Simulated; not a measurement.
Computed results, one entry a study.

```
! title: TiS2 (model cell, started as fluorite): phonons and vibrational spectra
! method: DFT PBE, scalar-relativistic, plane waves, PAW
! program: unnamed code
! settings of one run: cutoff 420 eV, 12×12×12 k-mesh, 4×4×4 q-mesh, Methfessel-Paxton occupations, smearing width 0.15 eV
! cost: 2 runs, 6.1 min in all on 4 threads of Arm Neoverse V1, shared host (the runs of this entry)
! notes: The structure was built from a prototype and need not be the compound’s stable phase. The program’s warnings: phonon interpolation lacks quadrupole term and vibrations at or below zero. With no gap, or one that is small against the smearing, the frequencies hang on the k mesh and the smearing, most of all near Kohn anomalies. A semilocal functional can close a gap that the real compound would have, so the metallic treatment may be an artefact of the level. The starting cell was built on a prototype and not taken from a measurement, so the phase need not exist. These are harmonic frequencies at zero temperature: [rest of the remark cut]
! space group (within 0.01 Å): Fm-3m
! volume per atom: 18.0 Å³
! electronic character: no gap on this mesh
! highest optical mode at the zone centre (no LO-TO term): 237 cm⁻¹
! lowest optical zone-centre mode: 171 cm⁻¹
! lowest mode on the q mesh (acoustic modes at Γ apart): -265 cm⁻¹
! highest frequency on the path or at a solved wavevector: 309 cm⁻¹
! imaginary modes on the 4×4×4 q mesh: yes
CELL_PARAMETERS angstrom
0.00000 2.99723 2.99723
2.99723 0.00000 2.99723
2.99723 2.99723 0.00000
ATOMIC_POSITIONS crystal
Ti 0.00000 0.00000 0.00000
S 0.25000 0.25000 0.25000
S 0.75000 0.75000 0.75000
```

[Logs are printed without paths, hosts, clocks, repeated set-up lines and the standing remarks that a program may print on its own settings, such as how far it seeks lower states.]

[Hosts, paths, dates, database ids (printed as entryN), source tags and the programs' standing remarks are cut or masked in the printed files.]
